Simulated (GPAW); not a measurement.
# Calculated records

### 2H-TiCl2 monolayer: work function by functional and basis

The cell holds 3 atoms: 2 Cl and 1 Ti. Its edges and angles: a = 3.272 Å, b = 3.272 Å, c = 21.172 Å, α = 90.0°, β = 90.0°, γ = 120.0°. Vacuum lies along c.

```xyz
3
Lattice="3.2724 0.0000 0.0000 -1.6362 2.8340 0.0000 0.0000 0.0000 21.1723" Properties=species:S:1:pos:R:3
Cl    0.0000    1.8893    9.0000
Ti    0.0000    0.0000   10.5861
Cl    0.0000    1.8893   12.1723
```

| Item | Value |
| --- | --- |
| method | GPAW, PAW setups; slab in vacuum (and 2 further levels or steps) |
| program | GPAW 26.7.0 |
| settings of one run | mode pw, cutoff 400 eV, PBE, k mesh (9, 9), fermi-dirac smearing, smearing width 0.05 eV, nbands 160, dipole on, probe 6.8 Å, vac 9 Å |
| cost | 9 runs, 4.3 min in all on 1 thread of AMD EPYC 9R14 (Zen 4), shared host (the runs of this entry) |
| notes | This run has no spin polarisation, although Ti can carry a moment. Work functions of a gapped slab move with the place of the Fermi level in the gap; over the runs without a planted fault the highest filled level on the mesh lies 4.15 (revPBE) to 4.77 eV (vdW-DF2) under the upper vacuum level. The layer’s cell and atoms come from the relaxation; spin-orbit coupling and temperature are left out. |
| work function, upper and lower face (Fermi level placed in the gap by the smearing) | 3.836 and 3.828 eV |
| ionisation energy from the upper face (highest filled level on the mesh) | 4.25 eV |
| electron affinity from the upper face (lowest empty Kohn-Sham level on the mesh) | 3.33 eV |
| dipole along the normal | -4.1e-4 e Å |

With plane waves and PBE the ionisation energy from the upper face is 4.25 eV and the Kohn-Sham electron affinity 3.33 eV. The levels nearest the Fermi level on the mesh lie 0.921 eV apart, so the slab is gapped there: the smearing puts the Fermi level inside the gap, and from either face the ionisation energy is the work function plus 0.42 eV. Both are Kohn-Sham levels on the mesh, and semilocal gaps are too small, so the affinity tends to come out too large and the ionisation energy too small.

**1T-SrI2 monolayer: work function by functional and basis**

The cell holds 3 atoms: 2 I and 1 Sr. Its edges and angles: a = 4.846 Å, b = 4.846 Å, c = 17.579 Å, α = 90.0°, β = 90.0°, γ = 120.0°. Vacuum lies along c.

* method: GPAW, PAW setups; slab in vacuum (and 2 further levels or steps)
* program: GPAW 26.7.0
* settings of one run: mode pw, cutoff 400 eV, PBE, k mesh (9, 9), fermi-dirac smearing, smearing width 0.05 eV, nbands 160, dipole on, probe 4.8 Å, vac 7 Å
* cost: 10 runs, 7.6 min in all on 1 thread of AMD EPYC 9R14 (Zen 4), shared host (the runs of this entry)
* notes: Work functions of a gapped slab move with the place of the Fermi level in the gap; over the runs without a planted fault the highest filled level on the mesh lies 6.85 (revPBE) to 7.18 eV (vdW-DF2) under the upper vacuum level. The layer’s cell and atoms come from the relaxation; spin-orbit coupling and temperature are left out.
* work function, both faces (Fermi level placed in the gap by the smearing): 4.48 eV
* ionisation energy from the upper face (highest filled level on the mesh): 6.91 eV
* electron affinity from the upper face (lowest empty Kohn-Sham level on the mesh): 2.52 eV
* dipole along the normal: 6.1e-4 e Å

With plane waves and PBE the ionisation energy from the upper face is 6.91 eV and the Kohn-Sham electron affinity 2.52 eV. The levels nearest the Fermi level on the mesh lie 4.39 eV apart, so the slab is gapped there: the smearing puts the Fermi level inside the gap, and from either face the ionisation energy is the work function plus 2.4 eV. Both are Kohn-Sham levels on the mesh, and semilocal gaps are too small, so the affinity tends to come out too large and the ionisation energy too small.

[Logs are printed without paths, hosts, clocks, repeated set-up lines and the standing remarks that a program may print on its own settings, such as how far it seeks lower states.]

[Hosts, paths, dates, database ids (printed as entryN), source tags and the programs' standing remarks are cut or masked in the printed files.]
